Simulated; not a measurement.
## What GeCl2 (model cell, started as fluorite) distorts into

Aim: this structure of GeCl2 (model cell, started as fluorite) is to be tested for unstable modes, and one is followed downhill.

Program: an electronic-structure code. Level of theory: DFT PBEsol, scalar-relativistic, plane waves, PAW. Results are calculated unless marked as measured.

The structure was built from a prototype and need not be the compound's stable phase.

### 1. Set-up

The structure is cubic, space group Fm-3m (No. 225). Conventional cell: a = 6.490 Å, b = 6.490 Å, c = 6.490 Å, α = 90.00°, β = 90.00°, γ = 90.00°. Nearest to Ge lie 8 Cl at 2.81 Å. Nearest to Cl lie 4 Ge at 2.81 Å. Farther neighbours and most contacts between anions are not listed.

### 2. Phonons on a q mesh

The cell comes from relaxations at this level that are not shown. Stability and thermal properties need the whole zone. Linear response on a 4×4×4 q mesh gives force constants as far as a supercell of that size would, and the tensors from the zone-centre run are typed in so that the long-range dipole term is interpolated apart.

Contents of input.yaml:

```yaml
crystal:
  lattice:
    - [0.0, 3.2449479433, 3.2449479433]
    - [3.2449479433, 0.0, 3.2449479433]
    - [3.2449479433, 3.2449479433, 0.0]
  atoms:
    - { symbol: Ge, position: [0.0, 0.0, 0.0] }
    - { symbol: Cl, position: [0.25, 0.25, 0.25] }
    - { symbol: Cl, position: [0.75, 0.75, 0.75] }
kpoints:
  mp_grid: { grid: [8, 8, 8] }
hamiltonian:
  xc: pbesol
scf:
  occupations: { method: fixed }
output:
  eigenvalues: true
phonons:
  method: dfpt
  qmesh: [4, 4, 4]
  temperatures: { t_max: 1000, t_step: 50 }
  qpath:
    path:
      - [[0.0, 0.0, 0.0], [0.5, 0.0, 0.5], [0.625, 0.25, 0.625]]
      - [[0.375, 0.375, 0.75], [0.0, 0.0, 0.0], [0.5, 0.5, 0.5], [0.5, 0.25, 0.75], [0.5, 0.0, 0.5]]
    npoints: 10
  non_analytic_term:
    high_frequency_dielectric_tensor: [[6.1697, 0.0, 0.0], [0.0, 6.1697, 0.0], [0.0, 0.0, 6.1697]]
    born_effective_charges:
      - { species: Ge, tensor: [[4.0617, 0.0, 0.0], [0.0, 4.0617, 0.0], [0.0, 0.0, 4.0617]] }
      - { species: Cl, tensor: [[-2.0309, 0.0, 0.0], [0.0, -2.0309, 0.0], [0.0, 0.0, -2.0309]] }
      - { species: Cl, tensor: [[-2.0309, 0.0, 0.0], [0.0, -2.0309, 0.0], [0.0, 0.0, -2.0309]] }
    source: "zone-centre run at this cell"
```

Run with:

```sh
> dft run input.yaml --threads 4 --pin off --max-ram 7168MiB --backend cpu --events-out ev --progress --plain --runs-dir out
```

Numbers of over 12 decimals in the logs are rounded to 6 here.

Log:

```text
Warning: phonons: the dynamical matrix that this run interpolates holds no multipole term above the dipole-dipole one, and a site of this crystal is no centre of inversion, so its interpolated transverse optical and acoustic branches and sound speeds can stay off near Gamma, and the density of states and the thermodynamics with them. What a run solves at a wave vector of phonons.qpoints, Gamma apart, where the deck admits one, is free of this, and under fd what a larger phonons.supercell samples
Engine: dft, aarch64-unknown-linux-gnu
Pseudopotentials: kind: paw
Pseudopotential: Ge, paw, valence charge 14, recommended cutoff 420 eV (normal), Ge.paw
Pseudopotential: Cl, paw, valence charge 7, recommended cutoff 420 eV (normal), Cl.paw
Functional definition: PBEsol
  exchange = pbesol_x
  correlation = pbesol_c
Crystal: 3 atoms, lattice volume = 68.337 Å³
Basis set: ecut = 420 eV, 1363 PW (Γ), exchange–correlation on 64×64×64 points (8 copies of the dense FFT grid, shifted against one another)
Bands: 18, of which v1, the nominal top of the filled ones, is band 14 counted from 1 (13 counted from 0)
Symmetry: 48 space group operations
k-points: 29 of 512
Non-local potential: Ge, projectors of the file, l = 0: 2, l = 1: 2, l = 2: 3, l = 3: 1
Non-local potential: Cl, projectors of the file, l = 0: 2, l = 1: 2, l = 2: 2
PAW form: soft (Blöchl's): semilocal exchange-correlation on the pseudo side does not see the compensation charge
PAW frozen core: Ge, regenerated for the run's functional, and the local potential with it (the file was generated under x = pbe(κ = 0.804, μ = 0.219515), c = pbe(β = 0.066725))
PAW frozen core: Cl, regenerated for the run's functional, and the local potential with it (the file was generated under x = pbe(κ = 0.804, μ = 0.219515), c = pbe(β = 0.066725))
PAW one-centre angular grid: Ge, 590 points (default); XC on 64 Gauss nodes
PAW one-centre angular grid: Cl, 110 points (default); XC on 64 Gauss nodes
Initial density: superposition of atomic densities (neutral atoms: chi_scale 0, normalization atom), corrected by the library's trained network
Initial wavefunctions: pseudopotential atomic-orbital guess
Functional: x = pbesol(κ = 0.804, μ = 0.123457), c = pbesol(β = 0.046)
SCF iter   1: F=—  HF=-6377.050437 eV  |F-HF|=—  |Δ(HF+E_count)|=         —  Δρ=4.15e-3  dr2=1.77e-2  ethr=1.77e-3  ⟨swp⟩=4.2  Hψ=2157  notcnv=0  defer=30
preconditioner: auto → none  [insulator: Δε(μ)=2.343 eV  Ē_g=17.037 eV  n_scr=14 (ndim 8)  ℏωp=23.8 eV  f_vac=0.084  ε∞_Penn≈2.9]
SCF iter   2: F=—  HF=-6377.044680 eV  |F-HF|=—  |Δ(HF+E_count)|=   5.76e-3  Δρ=1.39e-3  dr2=1.40e-3  ethr=6.32e-5  ⟨swp⟩=2.2  Hψ=1064  notcnv=0  defer=51
SCF iter   3: F=—  HF=-6377.044473 eV  |F-HF|=—  |Δ(HF+E_count)|=   2.06e-4  Δρ=6.43e-4  dr2=1.56e-4  ethr=4.99e-6  ⟨swp⟩=3.0  Hψ=992  notcnv=0  defer=52
SCF iter   4: F=—  HF=-6377.044615 eV  |F-HF|=—  |Δ(HF+E_count)|=   1.41e-4  Δρ=1.67e-4  dr2=1.13e-5  ethr=5.57e-7  ⟨swp⟩=2.2  Hψ=777  notcnv=0  defer=36
SCF iter   5: F=—  HF=-6377.044627 eV  |F-HF|=—  |Δ(HF+E_count)|=   1.19e-5  Δρ=1.99e-5  dr2=1.35e-7  ethr=4.03e-8  ⟨swp⟩=2.0  Hψ=911  notcnv=0  defer=22
SCF iter   6: F=—  HF=-6377.044625 eV  |F-HF|=—  |Δ(HF+E_count)|=   1.39e-6  Δρ=3.33e-6  dr2=5.13e-9  ethr=4.83e-10  ⟨swp⟩=2.1  Hψ=774  notcnv=0
SCF iter   7: F=—  HF=-6377.044625 eV  |F-HF|=—  |Δ(HF+E_count)|=   4.81e-8  Δρ=2.65e-7  dr2=6.11e-11  ethr=1.83e-11  ⟨swp⟩=2.1  Hψ=931  notcnv=0
SCF iter   8: F=-6377.044625 eV  HF=-6377.044625 eV  |F-HF|=3.64e-12  |Δ(HF+E_count)|=  6.67e-10  Δρ=2.87e-8  dr2=6.65e-13  ethr=1.00e-12  ⟨swp⟩=9.2  Hψ=3124  notcnv=0
SCF 1 converged in 8 iterations: F = -6377.044625 eV  dr2 = 6.65e-13
  Residual-converged pass: ⟨swp⟩=1.1  Hψ=641  notcnv=0  max |occ|·‖R‖ = 6.9e-9 eV (tolerance 1.0e-8 eV)  dr2=6.65e-13  dr2_onsite=9.24e-14  max |Δocc| = 0.0e0
  greatest PAW one-centre occupation: 0.998 electrons in one spin orbital (limit 2), on the Ge atom at site 0 (counted from 0), in its partial waves of l = 2
NSCF: frozen V_eff on 29 k-points
NSCF: frozen V_eff on 59 k-points
DFPT response loops at q = (0, 0, 0) (fractional): preconditioner auto → none (the input reference at scf.mixing.eps_inf says where Resta's filter doesn't serve); β = 0.50; Broyden in place of MSR1
NSCF: frozen V_eff on 576 k-points
DFPT response loops at q = (0, 0, 0.25) (fractional): preconditioner auto → Resta (q_TF=auto, 2.351 Å⁻¹)  ε∞=5.0 (no band partly filled); β = 1.00, the filter's whole step (`scf.mixing.beta` (0.50) is not read by the response loops at its default; to damp them type it under 1.00, their step now; it binds the ground state too); Broyden in place of MSR1
NSCF: frozen V_eff on 300 k-points
DFPT response loops at q = (0, 0, -0.5) (fractional): mixed as the last ones told, above
NSCF: frozen V_eff on 328 k-points
DFPT response loops at q = (0, 0.25, 0.25) (fractional): preconditioner auto → none (the input reference at scf.mixing.eps_inf says where Resta's filter doesn't serve); β = 0.50; Broyden in place of MSR1
NSCF: frozen V_eff on 1024 k-points
DFPT response loops at q = (0, 0.25, -0.5) (fractional): preconditioner auto → Resta (q_TF=auto, 2.351 Å⁻¹)  ε∞=5.0 (no band partly filled); β = 1.00, the filter's whole step (`scf.mixing.beta` (0.50) is not read by the response loops at its default; to damp them type it under 1.00, their step now; it binds the ground state too); Broyden in place of MSR1
NSCF: frozen V_eff on 576 k-points
DFPT response loops at q = (0, 0.25, -0.25) (fractional): mixed as the last ones told, above
NSCF: frozen V_eff on 190 k-points
DFPT response loops at q = (0, -0.5, -0.5) (fractional): mixed as the last ones told, above
NSCF: frozen V_eff on 328 k-points
DFPT response loops at q = (0.25, -0.5, -0.25) (fractional): mixed as the last ones told, above
SCF converged after 8 iterations
Free energy (F): -6377.044625 eV
Harris-Foulkes:  -6377.044625 eV  (|F-HF|=3.64e-12)
Internal energy: -6377.044625 eV  (E = F + TS)
E sigma→0 (E₀):  -6377.044625 eV
Fermi energy:    4.340526 eV
--- Per-component energies (eV) ---
  E_band       = -213.437679
  E_kinetic    = 428.962926
  E_local      = -3035.208397  (includes V_loc(G=0)·N_el)
  E_nonlocal   = 470.652644
  E_hartree    = 1259.978126
  E_xc         = -285.711164
  E_vxc        = -305.593107  (∫ρ·V_xc dr)
  E_paw        = -3254.170509  (= ΣΔE_a)
  E_vpaw       = -292.208457  (= ΣTr[D̂ρ^β])
  E_aug_tail   = 0.000428  (compensation charges beyond the density's cutoff)
  E_ewald      = -1962.623480
  E_core_change = 1.074800  (= ΣΔE_core)
  E_smearing   = -0.000000  (= −TS)
  E_closure    = 0.000000  (closes the sum)
  Σ components = -6377.044625   (vs F -6377.044625, Δ=0.00e0)
--- Band table (eV; the first three rows and the last of 29) ---
  k-point 0: bands = [... 10 lower, 1.4563, 2.7795, 2.7795, 2.7795, 7.0216, 7.0216, 7.0216, 12.2606]
  k-point 1: bands = [... 10 lower, 1.4375, 2.6941, 2.6941, 3.2715, 7.1423, 7.2034, 7.2034, 12.5207]
  k-point 2: bands = [... 10 lower, 1.4080, 2.4796, 2.4796, 3.9132, 7.6927, 7.6927, 7.7331, 13.1713]
  k-point 28: bands = [... 10 lower, 1.5718, 3.5171, 3.8201, 3.9084, 8.7548, 8.7548, 8.8533, 12.2713]
--- Phonons (Γ-DFPT): 2 representative perturbations + reference (Σ response iterations 7) ---
  ASR residual: 3.256e-5 → 0.000e0 eV/Å²; symmetrization residual: 2.572e-6 eV/Å²
  ASR residual per site (eV/Å²): 1.89e-5 3.26e-5 3.26e-5
  Γ frequencies (cm⁻¹): -57.92 -57.92 -57.92 0.00 0.00 0.00 197.67 197.67 197.67
--- Phonons (arbitrary-q DFPT): 8 irreducible q on the 4×4×4 mesh ---
  q = [0.0000, 0.0000, 0.0000] (star 1, of the zone-centre solve; hermiticity 1.94e-6, symmetrization 5.32e-12): -57.92 -57.92 -57.92 -0.00 0.00 0.00 197.67 197.67 197.67
  q = [0.0000, 0.0000, 0.2500] (star 8, 2 solved perturbations on 288 of 512 k-point pairs; hermiticity 7.99e-7, symmetrization 5.76e-12): -62.03 -62.03 70.59 70.59 79.02 172.61 184.74 184.74 209.42
  q = [0.0000, 0.0000, -0.5000] (star 4, 2 solved perturbations on 150 of 512 k-point pairs; hermiticity 3.78e-6, symmetrization 3.74e-6): -72.19 -72.19 87.67 112.24 112.24 162.66 164.90 164.90 187.15
  q = [0.0000, 0.2500, 0.2500] (star 6, 4 solved perturbations in 528 linear systems a pass and spin channel, the states on 164 of 512 k-point pairs; hermiticity 6.01e-7, symmetrization 7.70e-13): -78.61 -78.61 28.10 28.10 123.14 143.31 185.60 185.60 228.26
  q = [0.0000, 0.2500, -0.5000] (star 24, 4 solved perturbations in 1600 linear systems a pass and spin channel, the states on 512 of 512 k-point pairs; hermiticity 7.22e-7, symmetrization 9.62e-9): -76.22 -61.80 59.74 85.81 88.00 138.94 165.74 173.72 220.80
  q = [0.0000, 0.2500, -0.2500] (star 12, 4 solved perturbations in 904 linear systems a pass and spin channel, the states on 288 of 512 k-point pairs; hermiticity 1.45e-6, symmetrization 4.57e-12): -76.36 -64.39 47.07 106.29 126.93 133.96 153.04 182.15 213.28
  q = [0.0000, -0.5000, -0.5000] (star 3, 4 solved perturbations in 308 linear systems a pass and spin channel, the states on 95 of 512 k-point pairs; hermiticity 7.66e-7, symmetrization 2.10e-8): -78.33 -78.33 -61.04 44.55 44.55 166.22 167.35 167.35 233.70
  q = [0.2500, -0.5000, -0.2500] (star 6, 4 solved perturbations in 502 linear systems a pass and spin channel, the states on 164 of 512 k-point pairs; hermiticity 2.13e-6, symmetrization 1.59e-6): -73.39 -37.36 19.91 87.68 87.68 137.01 137.01 180.51 227.68
  sum rule: each row above includes the acoustic sum rule's correction from the zone centre's row sums; it moved no ω² by more than (0.50 cm⁻¹)²
  mesh force constants: q→R imaginary residual 9.32e-18; ASR residual 3.256e-5 → 0.000e0 eV/Å²; symmetrization residual 3.109e-15 eV/Å²
  interpolated dispersion: 63 rows × 9 modes
  density of states and harmonic sums: on the 20×20×20 q-mesh, interpolated from the force constants of a 4×4×4 supercell (with the dipole–dipole term of supplied tensors)
  largest difference from the sums on the solved wave vectors: F 1.41e-2 eV, S 1.89e-5 and C_V 4.75e-6 eV/K
  zero-point energy: 0.057841 eV/cell   skipped modes (ω ≤ 0): 534, of them read as no rigid motion or as one in doubt: 531 (2.054e0 modes/cell left out, lowest -82.60 cm⁻¹)   left out of the sums: 2.28e-1 of the cell's modes: C_V's classical limit lies that fraction below 3 k_B per atom; for a crystal, a wire or a layer, F and S can be off by more, and a phonons.interpolated_qmesh denser along its periods is the remedy for the sampling
```

Run time: 2.1 min. Hardware: 4 threads of Arm Neoverse V2, shared host; peak memory 1.6 GiB.

Reading the cycles: dr2 is the Hartree energy of the density residual (eV), the measure of convergence; HF is the Harris–Foulkes estimate of the energy, which meets the free energy F at convergence.

This step gave:

```yaml
gap_on_the_k_mesh: 2.408 eV
volume_per_atom: 22.78 Å³
sum_rule_residual_before_enforcement: 3.26e-5 eV/Å²
lowest_frequency_on_the_path: -82.60 cm⁻¹
point_group: m-3m
highest_frequency_on_the_path_or_at_a_solved_wavevector: 233.7 cm⁻¹
highest_optical_mode_at_the_zone_centre_no_lo_to_term: 197.7 cm⁻¹
lowest_optical_zone_centre_mode: -57.92 cm⁻¹
lowest_mode_on_the_q_mesh_acoustic_modes_at_gamma_apart: -78.61 cm⁻¹
```

Frequencies (cm⁻¹) solved at each irreducible wavevector; negative means imaginary. Frequencies by wavevector, by row:

```csv
q in reciprocal lattice units,star,mode 1,mode 2,mode 3,mode 4,mode 5,mode 6,mode 7,mode 8,mode 9
0 0 0,1,-57.9,-57.9,-57.9,0,0,0,197.7,197.7,197.7
0 0 0.25,8,-62,-62,70.6,70.6,79,172.6,184.7,184.7,209.4
0 0 -0.5,4,-72.2,-72.2,87.7,112.2,112.2,162.7,164.9,164.9,187.2
0 0.25 0.25,6,-78.6,-78.6,28.1,28.1,123.1,143.3,185.6,185.6,228.3
0 0.25 -0.5,24,-76.2,-61.8,59.7,85.8,88,138.9,165.7,173.7,220.8
0 0.25 -0.25,12,-76.4,-64.4,47.1,106.3,126.9,134,153,182.2,213.3
0 -0.5 -0.5,3,-78.3,-78.3,-61,44.5,44.5,166.2,167.3,167.3,233.7
0.25 -0.5 -0.25,6,-73.4,-37.4,19.9,87.7,87.7,137,137,180.5,227.7
```

Interpolated from a 4×4×4 q mesh, with the LO-TO term (at Γ the limit along the path; where Γ stands inside the path, tables give the limit on arrival). The phonon branches at the labelled points (cm⁻¹):

```csv
point,branch 1,branch 2,branch 3,branch 4,branch 5,branch 6,branch 7,branch 8,branch 9
Γ,-58,-58,0,0,0,198,198,198,224
halfway,-79,-79,28,28,123,143,186,186,228
X,-78,-78,-61,45,45,166,167,167,234
halfway,-77,-63,-56,44,63,159,165,169,232
U,-74,-52,39,48,97,140,157,172,228
jump to K,-74,-52,39,48,97,140,157,172,228
halfway,-75,-56,34,101,103,154,172,190,209
Γ,-58,-58,0,0,0,198,198,198,224
halfway,-62,-62,71,71,79,173,185,185,209
L,-72,-72,88,112,112,163,165,165,187
halfway,-72,-59,67,88,111,140,151,177,215
W,-73,-37,20,88,88,137,137,180,228
halfway,-76,-51,-43,36,78,151,158,174,231
X,-78,-78,-61,45,45,166,167,167,234
```

The phonon branches as a text plot (rows in cm⁻¹):

```
    227 |*******************        ******              *********
    214 |                   ********      ***        ***
    201 |***                        ******   ***   **
    188 |  ******              ******    ****   ***
    174 |   *    ****  ******** ****        ****   *************
    161 |    **   *********    *             *********        ***
    148 |      * *      ** **** *                   *****   **
    135 |       *         ******                      *******
    122 |      **          **  *
    108 |    **              ****              *********
     95 |                ** *   *             **    ** *** **
     82 |   *    *      *        *          **  ***** *  *** *
     69 |              *   *      **       **        **       *
     56 |  *               ****           **           *       *
     43 |        **********    *    *    **             *   * ***
     29 | *    **               **   *   *               *  **
     16 |  ****          *        ****  *                 **
      3 |**                          ***
    -10 |                                                    *
    -23 |
    -36 |                                                ***
    -50 |           *  ****     ******   **             *   ***
    -63 |****        ***   *****  *******  ****    *****      ***
    -76 |    *************** *****             ******************
         Γ           X  U|K            Γ         L        W     X
```

Symmetry leaves 8 wavevectors to solve. The lowest mode among them, the acoustic zeros apart, lies at q = (0, 0.25, 0.25) and is imaginary, 78.6i cm⁻¹, so the energy falls along it. Between them the interpolated path dips to 83i cm⁻¹.

### 3. The mode frozen in, largest atomic shift 0 Å

The mode followed lies at q = (0, 0.25, 0.25) with frequency 78.6i cm⁻¹ and is 2-fold degenerate, the softest among the wavevectors solved. At small amplitude the distorted cell has space group no. 51 by a symmetry search on the positions. The undistorted cell that holds it gives the zero of energy on the same k mesh.

System of this step: GeCl2 (model cell, started as fluorite). The structure is cubic, space group Fm-3m (No. 225). Conventional cell: a = 6.490 Å, b = 6.490 Å, c = 6.490 Å, α = 90.00°, β = 90.00°, γ = 90.00°. Nearest to Ge lie 8 Cl at 2.81 Å. Nearest to Cl lie 4 Ge at 2.81 Å. Farther neighbours and most contacts between anions are not listed.

Contents of input.yaml:

```yaml
crystal:
  lattice:
    - [0.0, -3.2449479433, -3.2449479433]
    - [0.0, 3.2449479433, -3.2449479433]
    - [12.9797917732, 0.0, 0.0]
  atoms:
    - { symbol: Ge, position: [0.5, 0.5, 0.75] }
    - { symbol: Ge, position: [0.5, 0.5, 0.25] }
    - { symbol: Ge, position: [0.0, 0.0, 0.5] }
    - { symbol: Ge, position: [0.0, 0.0, 0.0] }
    - { symbol: Cl, position: [0.0, 0.5, 0.875] }
    - { symbol: Cl, position: [0.0, 0.5, 0.375] }
    - { symbol: Cl, position: [0.5, 0.0, 0.625] }
    - { symbol: Cl, position: [0.5, 0.0, 0.125] }
    - { symbol: Cl, position: [0.0, 0.5, 0.125] }
    - { symbol: Cl, position: [0.0, 0.5, 0.625] }
    - { symbol: Cl, position: [0.5, 0.0, 0.875] }
    - { symbol: Cl, position: [0.5, 0.0, 0.375] }
kpoints:
  mp_grid: { grid: [6, 6, 2] }
hamiltonian:
  xc: pbesol
scf:
  occupations: { method: gaussian, width: 0.02 }
output:
  forces: true
  stress: true
  eigenvalues: true
```

Log:

```text
[...]
Crystal: 12 atoms, lattice volume = 273.346 Å³
Basis set: ecut = 420 eV, 5363 PW (Γ), exchange–correlation on 64×64×180 points (8 copies of the dense FFT grid, shifted against one another)
Bands: 68, of which v1, the nominal top of the filled ones, is band 56 counted from 1 (55 counted from 0)
Symmetry: 64 space group operations
[...]
k-points: 20 of 72
[...]
k-point 0: bands = [... 52 lower, 3.2935, 3.6860, 3.6860, 4.0560, 6.7488, 6.7488, 7.0216, 7.0216, ... 6 higher]
  k-point 1: bands = [... 52 lower, 3.5725, 3.5725, 3.5846, 3.5846, 6.8453, 6.8453, 7.0001, 7.0001, ... 6 higher]
  k-point 2: bands = [... 52 lower, 3.4847, 3.7773, 3.7773, 4.0040, 7.0939, 7.1614, 7.2766, 7.2766, ... 6 higher]
  k-point 19: bands = [... 52 lower, 4.0020, 4.0020, 4.0020, 4.0020, 7.8212, 7.8212, 7.8212, 7.8212, ... 6 higher]
[key lines of the parts left out:]
SCF converged after 7 iterations
Free energy (F): -25508.177713 eV
Fermi energy:    5.544765 eV
P = ⅓ Tr σ = -0.0070 GPa (-0.070 kbar)
```

The job ended after 3.4 s (4 threads; peak memory 0.84 GiB; 13 s of CPU time).

Numbers from this step:

| Property | Result |
| --- | --- |
| pressure | -0.007016 GPa |
| energy from the undistorted cell | 0 meV/atom |

At this level the gap is 2.41 eV on the k-mesh of the self-consistent run, which can miss the band edges.

[end of part 1 of 2]

[Logs are printed without paths, hosts, clocks, repeated set-up lines and the standing remarks that a program may print on its own settings, such as how far it seeks lower states.]

[Hosts, paths, dates, database ids (printed as entryN), source tags and the programs' standing remarks are cut or masked in the printed files.]
